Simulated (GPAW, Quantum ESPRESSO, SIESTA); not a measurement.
# SIESTA on C(111) slab, H on both faces (192 atoms): settings against a plane-wave reference

Wanted: SIESTA inputs and outputs for C(111) slab, H on both faces (192 atoms), checked against a plane-wave reference.

Main program and level: SIESTA 5.4.2; the method is named at each step.

### Step 1. Set-up

The cell holds 192 atoms: 160 C and 32 H. Its edges and angles: a = 10.089 Å, b = 10.089 Å, c = 22.932 Å, α = 90.0°, β = 90.0°, γ = 120.0°. It derives from C (diamond-structure). Diamond-structure C (a = 3.567 Å), (111) slab of 10 atomic planes, 4 x 4 surface cells, H on the broken bonds of both faces, 12 Å of vacuum; displaced by a Gaussian of 0.02 Å. Then every atom was moved at random, 0.02 Å r.m.s. a Cartesian component (hydrogen 0.6 of that). Regions: slab, 160 atoms (160 C); hydrogen, 32 atoms (32 H). Vacuum lies along c.

The yardstick, on the same geometry:

* method: Kohn-Sham DFT, PBE, SSSP efficiency 1.3.0 pseudopotentials, plane waves (Quantum ESPRESSO 7.5); sssp-pbe-1.3.0-efficiency, cutoffs 60/480 Ry, Γ point
* r.m.s. force component: 1.358 eV/Å
* longest force: 5.389 eV/Å
* gap (highest filled to lowest empty level): 2.528 eV
* time: 13 min on 4 MPI ranks of Arm Neoverse V1, shared host
* CPU time: 51 min

### Step 2. PBE, DZP, shift 0.01 Ry, mesh 300 Ry

Method: Kohn-Sham DFT, PBE, PseudoDojo 0.4.1 norm-conserving pseudopotentials (converted to PSML), numerical atomic orbitals (DZP), diagonalisation.

The .psml files are PseudoDojo norm-conserving potentials that we converted to this format, checked against plane waves on the same files for H, C, O, Si, Ge and Ca alone.

File input.fdf:

```
SystemLabel cell
NumberOfAtoms 192
NumberOfSpecies 2
%block ChemicalSpeciesLabel
  1 6 C
  2 1 H
%endblock ChemicalSpeciesLabel
LatticeConstant 1.0 Ang
%block LatticeVectors
  10.08900 0.00000 0.00000
  -5.04450 8.73733 0.00000
  0.00000 0.00000 22.93249
%endblock LatticeVectors
PAO.BasisSize DZP
PAO.EnergyShift 0.01 Ry
XC.Functional GGA
XC.Authors PBE
MeshCutoff 300 Ry
%block kgrid_Monkhorst_Pack
  1 0 0 0.0
  0 1 0 0.0
  0 0 1 0.0
%endblock kgrid_Monkhorst_Pack
SolutionMethod diagon
OccupationFunction FD
ElectronicTemperature 580 K
SCF.Mixer.Method Pulay
SCF.Mixer.Weight 0.15
SCF.Mixer.History 8
SCF.Mix Hamiltonian
MaxSCFIterations 300
SCF.DM.Tolerance 1e-04
SCF.H.Tolerance 1.0e-3 eV
WriteForces T
Write.HirshfeldPop T
Write.VoronoiPop T
Write.DM F
Write.H F
XML.Write F
AtomicCoordinatesFormat Fractional
%block AtomicCoordinatesAndAtomicSpecies
  0.33643 0.92102 0.33349 1
  0.24956 0.00093 0.30916 1
  0.16126 0.82800 0.42120 1
  0.33448 0.91800 0.40065 1
  0.26133 0.00704 0.51029 1
  0.16697 0.83642 0.48843 1
  0.33371 0.91761 0.60189 1
  0.24484 0.99394 0.57846 1
  0.16576 0.83319 0.68889 1
  0.32656 0.91595 0.66858 1
  0.33233 0.66695 0.33306 1
  0.25328 0.75063 0.30789 1
  0.16204 0.58073 0.42265 1
  0.33086 0.66702 0.40004 1
  0.24642 0.74950 0.51014 1
  0.17232 0.58813 0.48986 1
  0.33213 0.66627 0.60047 1
  0.25150 0.75004 0.57836 1
  0.16998 0.58930 0.69198 1
  0.33555 0.66602 0.66871 1
  0.58674 0.92445 0.33067 1
  0.49835 0.00247 0.31097 1
  0.41727 0.83436 0.42182 1
  0.58720 0.91853 0.39914 1
  0.49430 0.00306 0.51025 1
  0.41543 0.82955 0.48693 1
  0.58618 0.91466 0.59970 1
  0.50150 0.00187 0.57925 1
  0.41918 0.83835 0.69061 1
  0.58559 0.92023 0.66862 1
  0.33505 0.41580 0.33256 1
  0.25066 0.50348 0.30946 1
  0.16511 0.33393 0.42160 1
  0.33578 0.41855 0.39662 1
  0.25261 0.49313 0.51494 1
  0.16263 0.32931 0.48949 1
  0.33125 0.41717 0.59931 1
  0.24959 0.50138 0.57901 1
  0.16355 0.33029 0.69117 1
  0.33380 0.41708 0.66857 1
  0.58725 0.67083 0.33249 1
  0.50813 0.75517 0.31025 1
  0.42226 0.58780 0.42026 1
  0.58284 0.66699 0.40112 1
  0.50118 0.74930 0.51202 1
  0.41583 0.58261 0.48944 1
  0.58067 0.66899 0.60174 1
  0.50543 0.74717 0.58083 1
  0.41623 0.58461 0.69180 1
  0.58465 0.66284 0.66746 1
  0.83661 0.91678 0.33093 1
  0.74860 0.99702 0.30947 1
  0.67290 0.83607 0.42293 1
  0.83358 0.91715 0.39741 1
  0.75233 0.00084 0.51066 1
  0.66459 0.83565 0.49052 1
[... 132 atom lines left out ...]
  0.00091 0.49701 0.26272 2
  0.91956 0.33482 0.73738 2
  0.99841 0.24994 0.26308 2
  0.91242 0.08030 0.73780 2
%endblock AtomicCoordinatesAndAtomicSpecies
```

Started as:

```bash
> OMP_NUM_THREADS=1 mpirun -np 4 siesta < input.fdf > output.txt
```

Output:

```text
Version         : 5.4.2
reinit: System Name:
reinit: System Label: cell
initatom: Reading input for the pseudopotentials and atomic orbitals ----------
Species number:   1 Atomic number:    6 Label: C
Species number:   2 Atomic number:    1 Label: H
Ground state valence configuration (from tables):   2s02  2p02  3d00  4f00
Ground state valence configuration (from tables):   1s01  2p00  3d00  4f00
---- Processing specs for species: C
GGA--PBE XC_GGA_X_PBE--XC_GGA_C_PBE pb
---- Processing specs for species: H
GGA--PBE XC_GGA_X_PBE--XC_GGA_C_PBE pb
C pseudopotential only contains V_ls up to l=1 -- lmxkb reset.
H pseudopotential only contains V_ls up to l=1 -- lmxkb reset.
Using PAO.SplitTailNorm
%block ChemicalSpeciesLabel
    1    6 C                       # Species index, atomic number, species label
    2    1 H                       # Species index, atomic number, species label
%endblock ChemicalSpeciesLabel
%block PAO.Basis                 # Define Basis set
C                     2                    # Species label, number of l-shells
 n=2   0   2                         # n, l, Nzeta
   4.484      3.048
   1.000      1.000
 n=2   1   2 P   1                   # n, l, Nzeta, Polarization, NzetaPol
   5.436      3.692
   1.000      1.000
H                     1                    # Species label, number of l-shells
 n=1   0   2 P   1                   # n, l, Nzeta, Polarization, NzetaPol
   5.233      3.529
   1.000      1.000
%endblock PAO.Basis
coor:   Atomic-coordinates input format  =     Fractional
siesta: System type = slab
initatomlists: Number of atoms, orbitals, and projectors:    192  2240  1440
siesta: ******************** Simulation parameters ****************************
Total number of electrons:   672.000000
Total ionic charge:   672.000000
 Kpoints in:            1 . Kpoints trimmed:            1
siesta: k-grid: Number of k-points = 1
siesta: k-points from Monkhorst-Pack grid
siesta: k-cutoff (effective) =     5.044 Ang
siesta: k-point supercell and displacements
siesta: k-grid:     1     0     0      0.000
siesta: k-grid:     0     1     0      0.000
siesta: k-grid:     0     0     1      0.000
                     ====================================
                        Single-point calculation
                     ====================================
outcell: Unit cell vectors (Ang):
       10.089000    0.000000    0.000000
       -5.044500    8.737330    0.000000
        0.000000    0.000000   22.932490
outcell: Cell vector modules (Ang)   :   10.089000   10.089000   22.932490
outcell: Cell angles (23,13,12) (deg):     90.0000     90.0000    120.0000
outcell: Cell volume (Ang**3)        :   2021.5201
Gamma-point calculation with multiply-connected orbital pairs
Gamma-point calculation with multiply-connected orbital pairs
Folding of H and S implicitly performed
Folding of H and S implicitly performed
new_DM -- step:     1
Initializing Density Matrix...
Attempting to read DM from file... Failed...
DM filled with atomic data:
InitMesh: MESH = 96 x 96 x 240 = 2211840
InitMesh: Mesh cutoff (required, used) =   300.000   302.707 Ry
stepf: Fermi-Dirac step function
        iscf     Eharris(eV)        E_KS(eV)     FreeEng(eV)     dDmax    Ef(eV) dHmax(eV)
   scf:    1   -26334.153662   -26668.502403   -26668.502403  1.852946 -3.756713  5.049670
   scf:    2   -26677.915290   -26673.419003   -26673.419003  0.039121 -3.325834  3.552551
   scf:    3   -26681.643950   -26678.817254   -26678.817254  0.122560 -2.196761  0.728671
   scf:    4   -26679.432978   -26679.163751   -26679.163751  0.011024 -2.237277  0.473846
   scf:    5   -26679.573909   -26679.379389   -26679.379389  0.015012 -2.112166  0.194575
   scf:    6   -26679.469957   -26679.428402   -26679.428402  0.008251 -2.057096  0.056401
   scf:    7   -26679.436672   -26679.432959   -26679.432959  0.002016 -2.057628  0.015132
   scf:    8   -26679.434517   -26679.433858   -26679.433858  0.001128 -2.054209  0.012291
   scf:    9   -26679.434040   -26679.433973   -26679.433973  0.000194 -2.056723  0.004892
   scf:   10   -26679.433987   -26679.433981   -26679.433981  0.000098 -2.056928  0.001508
   scf:   11   -26679.433987   -26679.433984   -26679.433984  0.000099 -2.056768  0.000574
SCF Convergence by DM+H criterion
max |DM_out - DM_in|         :     0.0000985540
max |H_out - H_in|      (eV) :     0.0005736535
SCF cycle converged after 11 iterations
Using DM_out to compute the final energy and forces
siesta: E_KS(eV) =           -26679.4340
siesta: E_KS - E_eggbox =    -26679.4340
siesta: Atomic forces (eV/Ang):
     1   -0.957960   -1.869915   -2.064633
     2    0.137412   -0.102157    2.397152
     3    1.108969    1.973358    0.374142
     4   -0.714647   -1.431951   -1.138563
     5   -3.148433   -3.527906    1.134588
     6    0.345664   -1.042816    0.465404
[...]
190    0.042376    0.274708    3.735402
   191    0.179094   -0.143802   -1.722160
   192    0.111833    0.057407    3.328525
----------------------------------------
   Tot    0.003698   -0.002575    0.001098
----------------------------------------
   Max    5.478355
   Res    1.470178    sqrt( Sum f_i^2 / 3N )
----------------------------------------
   Max    5.478355    constrained
Stress tensor Voigt[x,y,z,yz,xz,xy] (kbar):      -63.44      -59.59      -50.24        2.16       -2.73        1.33
(Free)E + p*V (eV/cell)   -26606.5614
Target enthalpy (eV/cell)   -26679.4340
siesta: Program's energy decomposition (eV):
siesta: Ebs     =     -8690.253764
siesta: Eions   =     46136.170994
siesta: Ena     =     12252.932775
siesta: Ekin    =     18725.948104
siesta: Enl     =     -1116.925366
siesta: DEna    =      -718.197216
siesta: DUscf   =        59.594908
siesta: Ex      =     -8864.111992
siesta: Ec      =      -882.504202
siesta: Exc     =     -9746.616194
siesta: Eharris =    -26679.433987
siesta: Etot    =    -26679.433984
siesta: FreeEng =    -26679.433984
siesta: Final energy (eV):
siesta:  Band Struct. =   -8690.253764
siesta:       Kinetic =   18725.948104
siesta:       Hartree =  248309.826387
siesta:         Exch. =   -8864.111992
siesta:         Corr. =    -882.504202
siesta:   Exch.-corr. =   -9746.616194
siesta:  Ion-electron = -513269.968978
siesta:       Ion-ion =  229301.376697
siesta:         Total =  -26679.433984
siesta:         Fermi =      -2.056768
siesta: Stress tensor (static) (eV/Ang**3):
siesta:    -0.039594    0.000829   -0.001703
siesta:     0.000829   -0.037194    0.001345
siesta:    -0.001703    0.001345   -0.031357
siesta: Cell volume =       2021.520146 Ang**3
siesta: Pressure (static):
siesta:                Solid            Molecule  Units
siesta:           0.00039262          0.00030078  Ry/Bohr**3
siesta:           0.03604839          0.02761671  eV/Ang**3
siesta:          57.75588308         44.24685003  kBar
    Orbital volume contribution        =          68.946977 eV
    (Free)E + p_basis*V_orbitals       =      -26610.487007 eV
    (Free)Eharris+ p_basis*V_orbitals  =      -26610.487009 eV
siesta: Electric dipole (a.u.)  =   -0.000000    0.000000    0.093321
siesta: Electric dipole (Debye) =   -0.000000    0.000000    0.237199
Hirshfeld Atomic Populations:
Atom #   charge [q] valence [e]  Species
     1     0.017140    3.982860  C
     2    -0.023819    4.023819  C
     3     0.001864    3.998136  C
     4     0.004668    3.995332  C
     5     0.000696    3.999304  C
     6     0.001817    3.998183  C
[...]
161     0.010633    0.989367  H
   162     0.000479    0.999521  H
   163     0.010542    0.989458  H
   164     0.013467    0.986533  H
   165     0.005659    0.994341  H
   166     0.005031    0.994969  H
[...]
--------------------
 Total    -0.000077
Voronoi Atomic Populations:
Atom #   charge [q] valence [e]  Species
[...]
158     0.002431    3.997569  C
   159    -0.015009    4.015009  C
   160     0.003184    3.996816  C
[...]
190     0.011178    0.988822  H
   191     0.007045    0.992955  H
   192    -0.000507    1.000507  H
--------------------
 Total    -0.000074
```

Banners, paths, timers and routine set-up lines are dropped from the logs unmarked, and long logs keep their key lines alone; longer cuts are marked.

Against the reference:

```yaml
r_m_s_force_component: 1.47 eV/Å
r_m_s_difference_of_force_components: 170.5 meV/Å
longest_difference_of_force_vectors: 769.5 meV/Å
force_difference_over_r_m_s_force: 12.56 %
slope_of_forces_against_the_reference_s: 1.079
correlation_of_force_components: 0.9959
spacing_of_highest_filled_and_lowest_empty_level: 4.412 eV
gap_difference: 1.884 eV
```

Length of the force difference by element (eV/Å):

```csv
element,atoms,mean,most
C,160,0.19,0.54
H,32,0.53,0.77
```

Levels nearest the highest filled one (eV from it): -1.68, -1.64, -1.57, -1.54, -1.50, -1.30, -1.23, -0.82, -0.66, -0.57, -0.08, 0.00, 4.41, 4.60, 4.66, 4.69, 4.72, 4.75, 4.80, 4.89, 4.95, 5.02, 5.06, 5.11.

Local excerpt of 9 atoms (numbers count through the whole input) about C16, picked at random; x, y, z are measured from there.

```csv
atom,x,y,z,distance (Å),bonds,Hirshfeld charge (e),Fx,Fy,Fz (eV/Å)
C16,0.00,0.00,0.00,0.00,4,0.00,-1.43,-3.65,-0.17
C15,-0.07,1.41,0.47,1.49,4,0.00,1.52,0.85,0.81
C13,-0.07,-0.06,-1.54,1.54,4,0.00,1.60,1.24,-0.01
C145,-1.30,-0.83,0.49,1.62,4,0.00,0.75,2.68,0.06
C35,1.29,-0.83,0.58,1.64,4,0.00,-2.34,2.42,-3.79
C26,1.23,2.11,-0.07,2.45,4,0.00,-0.88,1.73,2.61
C18,-0.02,1.41,2.03,2.47,4,0.00,-0.90,0.84,0.15
C14,1.20,0.69,-2.06,2.48,4,0.00,0.69,0.07,-0.83
C46,2.48,-0.05,-0.01,2.49,4,0.00,1.42,-0.19,-0.63
```

Forces lie 13 % from the reference's.

The difference per atom is largest on H (0.53 eV/Å on average, against 0.19 on C).

### Step 3. PBE, DZ, shift 0.01 Ry, mesh 300 Ry

Method: Kohn-Sham DFT, PBE, PseudoDojo 0.4.1 norm-conserving pseudopotentials (converted to PSML), numerical atomic orbitals (DZ), diagonalisation.

Edit input.fdf of step 2 so:

```diff
@@ -13,3 +13,3 @@
 %endblock LatticeVectors
-PAO.BasisSize DZP
+PAO.BasisSize DZ
 PAO.EnergyShift 0.01 Ry
```

Started as:

```bash
> OMP_NUM_THREADS=1 mpirun -np 2 siesta < input.fdf > output.txt
```

Output:

```text
Version         : 5.4.2
reinit: System Name:
reinit: System Label: cell
initatom: Reading input for the pseudopotentials and atomic orbitals ----------
Species number:   1 Atomic number:    6 Label: C
Species number:   2 Atomic number:    1 Label: H
Ground state valence configuration (from tables):   2s02  2p02  3d00  4f00
Ground state valence configuration (from tables):   1s01  2p00  3d00  4f00
---- Processing specs for species: C
GGA--PBE XC_GGA_X_PBE--XC_GGA_C_PBE pb
---- Processing specs for species: H
GGA--PBE XC_GGA_X_PBE--XC_GGA_C_PBE pb
C pseudopotential only contains V_ls up to l=1 -- lmxkb reset.
Using PAO.SplitTailNorm
%block ChemicalSpeciesLabel
    1    6 C                       # Species index, atomic number, species label
[... lines left out ...]
Total number of electrons:   672.000000
[... lines left out ...]
stepf: Fermi-Dirac step function
        iscf     Eharris(eV)        E_KS(eV)     FreeEng(eV)     dDmax    Ef(eV) dHmax(eV)
[... lines left out ...]
SCF Convergence by DM+H criterion
[... lines left out ...]
SCF cycle converged after 11 iterations
[... lines left out ...]
   Max    5.357317
[... lines left out ...]
   Max    5.357317    constrained
Stress tensor Voigt[x,y,z,yz,xz,xy] (kbar):      -88.96      -85.02      -73.50        2.15       -2.78        1.40
[... lines left out ...]
siesta: Exc     =     -9752.977170
siesta: Eharris =    -26642.093663
siesta: Etot    =    -26642.093662
siesta: FreeEng =    -26642.093662
siesta: Final energy (eV):
siesta:  Band Struct. =   -8795.164183
siesta:       Kinetic =   18933.780069
siesta:       Hartree =  248164.140262
siesta:         Exch. =   -8871.053800
siesta:         Corr. =    -881.923370
siesta:   Exch.-corr. =   -9752.977170
siesta:  Ion-electron = -513288.413520
siesta:       Ion-ion =  229301.376697
siesta:         Total =  -26642.093662
siesta:         Fermi =      -0.674469
siesta: Stress tensor (static) (eV/Ang**3):
siesta:    -0.055526    0.000875   -0.001738
siesta:     0.000875   -0.053066    0.001340
siesta:    -0.001738    0.001340   -0.045873
siesta: Cell volume =       2021.520146 Ang**3
siesta: Pressure (static):
siesta:                Solid            Molecule  Units
siesta:           0.00056078          0.00041734  Ry/Bohr**3
siesta:           0.05148829          0.03831854  eV/Ang**3
siesta:          82.49333355         61.39306383  kBar
    Orbital volume contribution        =          45.483072 eV
    (Free)E + p_basis*V_orbitals       =      -26596.610590 eV
    (Free)Eharris+ p_basis*V_orbitals  =      -26596.610591 eV
siesta: Electric dipole (a.u.)  =   -0.000000    0.000000    0.112350
siesta: Electric dipole (Debye) =   -0.000000    0.000000    0.285565
Hirshfeld Atomic Populations:
Atom #   charge [q] valence [e]  Species
     1     0.018755    3.981245  C
     2    -0.021525    4.021525  C
     3     0.001820    3.998180  C
[...]
161     0.006192    0.993808  H
   162    -0.004770    1.004770  H
   163     0.006428    0.993572  H
[...]
--------------------
 Total    -0.000062
Voronoi Atomic Populations:
Atom #   charge [q] valence [e]  Species
[...]
159    -0.023476    4.023476  C
   160     0.006681    3.993319  C
[...]
191     0.012477    0.987523  H
   192     0.006391    0.993609  H
--------------------
 Total    -0.000059
```

Compared with the plane-wave run:

| Quantity | Value |
| --- | --- |
| r.m.s. force component | 1.51 eV/Å |
| r.m.s. difference of force components | 185.7 meV/Å |
| longest difference of force vectors | 723.9 meV/Å |
| force difference over r.m.s. force | 13.68 % |
| slope of forces against the reference's | 1.109 |
| correlation of force components | 0.9973 |
| gap (highest filled to lowest empty level) | 5.11 eV |
| gap difference | 2.582 eV |

This is a coarse setting, run to see what it loses.

Against the first run (13 %), the force difference from the reference is 14 %, with 1344 basis functions against 2240.

### Step 4. PBE, SZP, shift 0.01 Ry, mesh 300 Ry

Method: Kohn-Sham DFT, PBE, PseudoDojo 0.4.1 norm-conserving pseudopotentials (converted to PSML), numerical atomic orbitals (SZP), diagonalisation.

Edit input.fdf of step 3 so:

```diff
@@ -13,3 +13,3 @@
 %endblock LatticeVectors
-PAO.BasisSize DZ
+PAO.BasisSize SZP
 PAO.EnergyShift 0.01 Ry
```

Output:

```text
Version         : 5.4.2
reinit: System Name:
reinit: System Label: cell
initatom: Reading input for the pseudopotentials and atomic orbitals ----------
Species number:   1 Atomic number:    6 Label: C
Species number:   2 Atomic number:    1 Label: H
Ground state valence configuration (from tables):   2s02  2p02  3d00  4f00
[... lines left out ...]
SCF Convergence by DM+H criterion
[... lines left out ...]
SCF cycle converged after 10 iterations
[... lines left out ...]
   Max    6.613050
[... lines left out ...]
   Max    6.613050    constrained
Stress tensor Voigt[x,y,z,yz,xz,xy] (kbar):      -94.93      -88.93     -123.30        2.96       -3.16        1.76
[... lines left out ...]
siesta: FreeEng =    -26573.895909
[... lines left out ...]
siesta:         Fermi =      -2.964663
[... lines left out ...]
siesta:         102.38689507         64.67924736  kBar
    Orbital volume contribution        =          58.107804 eV
    (Free)E + p_basis*V_orbitals       =      -26515.788105 eV
    (Free)Eharris+ p_basis*V_orbitals  =      -26515.788107 eV
siesta: Electric dipole (a.u.)  =   -0.000000    0.000000    0.039223
siesta: Electric dipole (Debye) =   -0.000000    0.000000    0.099695
Hirshfeld Atomic Populations:
Atom #   charge [q] valence [e]  Species
     1     0.014161    3.985839  C
     2    -0.030333    4.030333  C
     3     0.001493    3.998507  C
[...]
161     0.021512    0.978488  H
   162     0.011506    0.988494  H
   163     0.021612    0.978388  H
[...]
--------------------
 Total    -0.000024
Voronoi Atomic Populations:
Atom #   charge [q] valence [e]  Species
[...]
159    -0.002204    4.002204  C
   160     0.012465    3.987535  C
[...]
191    -0.016067    1.016067  H
   192    -0.019842    1.019842  H
--------------------
 Total    -0.000020
```

Numbers from this run, and their distance from the reference:

* r.m.s. force component: 1.718 eV/Å
* r.m.s. difference of force components: 579.7 meV/Å
* longest difference of force vectors: 2477 meV/Å
* force difference over r.m.s. force: 42.7 %
* slope of forces against the reference's: 1.209
* correlation of force components: 0.9558
* gap (highest filled to lowest empty level): 4.896 eV
* gap difference: 2.368 eV

This is a coarse setting, run to see what it loses.

Against the first run (13 %), the force difference from the reference is 43 %, with 1568 basis functions against 2240: the smaller basis costs accuracy.

The difference per atom is largest on H (1.9 eV/Å on average, against 0.58 on C).

(Continued in part 2 of 2.)

[Also dropped from logs without a mark: logging warnings of Python, and SIESTA's first energy breakdown and zero terms.]

[Logs are printed without paths, hosts, clocks, repeated set-up lines and the standing remarks that a program may print on its own settings, such as how far it seeks lower states.]

[Hosts, paths, dates, database ids (printed as entryN), source tags and the programs' standing remarks are cut or masked in the printed files.]
